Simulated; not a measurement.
Computed results, one entry a study.

## Phonon-limited resistivity of AlNi in the L11 ordering

The structure is trigonal, space group R-3m (No. 166). The conventional cell has a = 2.672 Å, b = 2.672 Å, c = 11.454 Å, α = 90.00°, β = 90.00°, γ = 120.00°. Nearest to Al lie 6 Ni at 2.45 Å and 6 Al at 2.67 Å. Ni has 6 Al at 2.45 Å and 6 Ni at 2.67 Å nearest. Farther neighbours are not listed.

* method: DFT LDA, scalar-relativistic, plane waves, PAW
* program: unnamed code
* settings of one run: cutoff 420 eV, 9×9×9 k-mesh, Methfessel-Paxton occupations, smearing width 0.2 eV, 18×18×18 scattering mesh, 3×3×3 q-mesh
* cost: 9 runs, 11 min in all on 4 threads of Arm Neoverse V2, shared host (the runs of this entry)
* notes: The structure was built from a prototype and need not be the compound’s stable phase. The structure is a hand-built model. In the run quoted no mode is imaginary at the wavevectors of the 3×3×3 mesh; wavevectors off that mesh are interpolated. Only scattering by harmonic phonons counts; impurities, grain boundaries and thermal expansion are left out. The structure was built by hand as an ordered model, and its stability against other phases was not tested.
* run: LDA, q 3×3×3, k 9×9×9, scattering 18×18×18
* coupling constant λ: 0.199
* log mean phonon energy ħω_log: 19.9 meV
* states at the Fermi level: 0.346 states/eV/spin/cell
* resistivity at 300 K, principal values: 3.62, 7.11, 7.11 μΩ cm
* Drude plasma energy: 6.45 eV
* resistivity times mean free path: 9.75 × 10⁻¹⁶ Ω m²
* Hall coefficient at 300 K: 0.96 × 10⁻¹¹ m³/C
* change between its two finest scattering meshes: λ 7 %
* time of that run: 7.1 min

On the last rung that gave a resistivity at the base settings (q 3×3×3, k 9×9×9, scattering 18×18×18), AlNi in the L11 ordering has λ = 0.20 and a phonon-limited resistivity of 5.95 μΩ cm at 300 K. The coupling constant from the curve is λ = 0.20; modes below 18.4 meV give half.

[Hosts, paths, dates, database ids (printed as entryN), source tags and the programs' standing remarks are cut or masked in the printed files.]
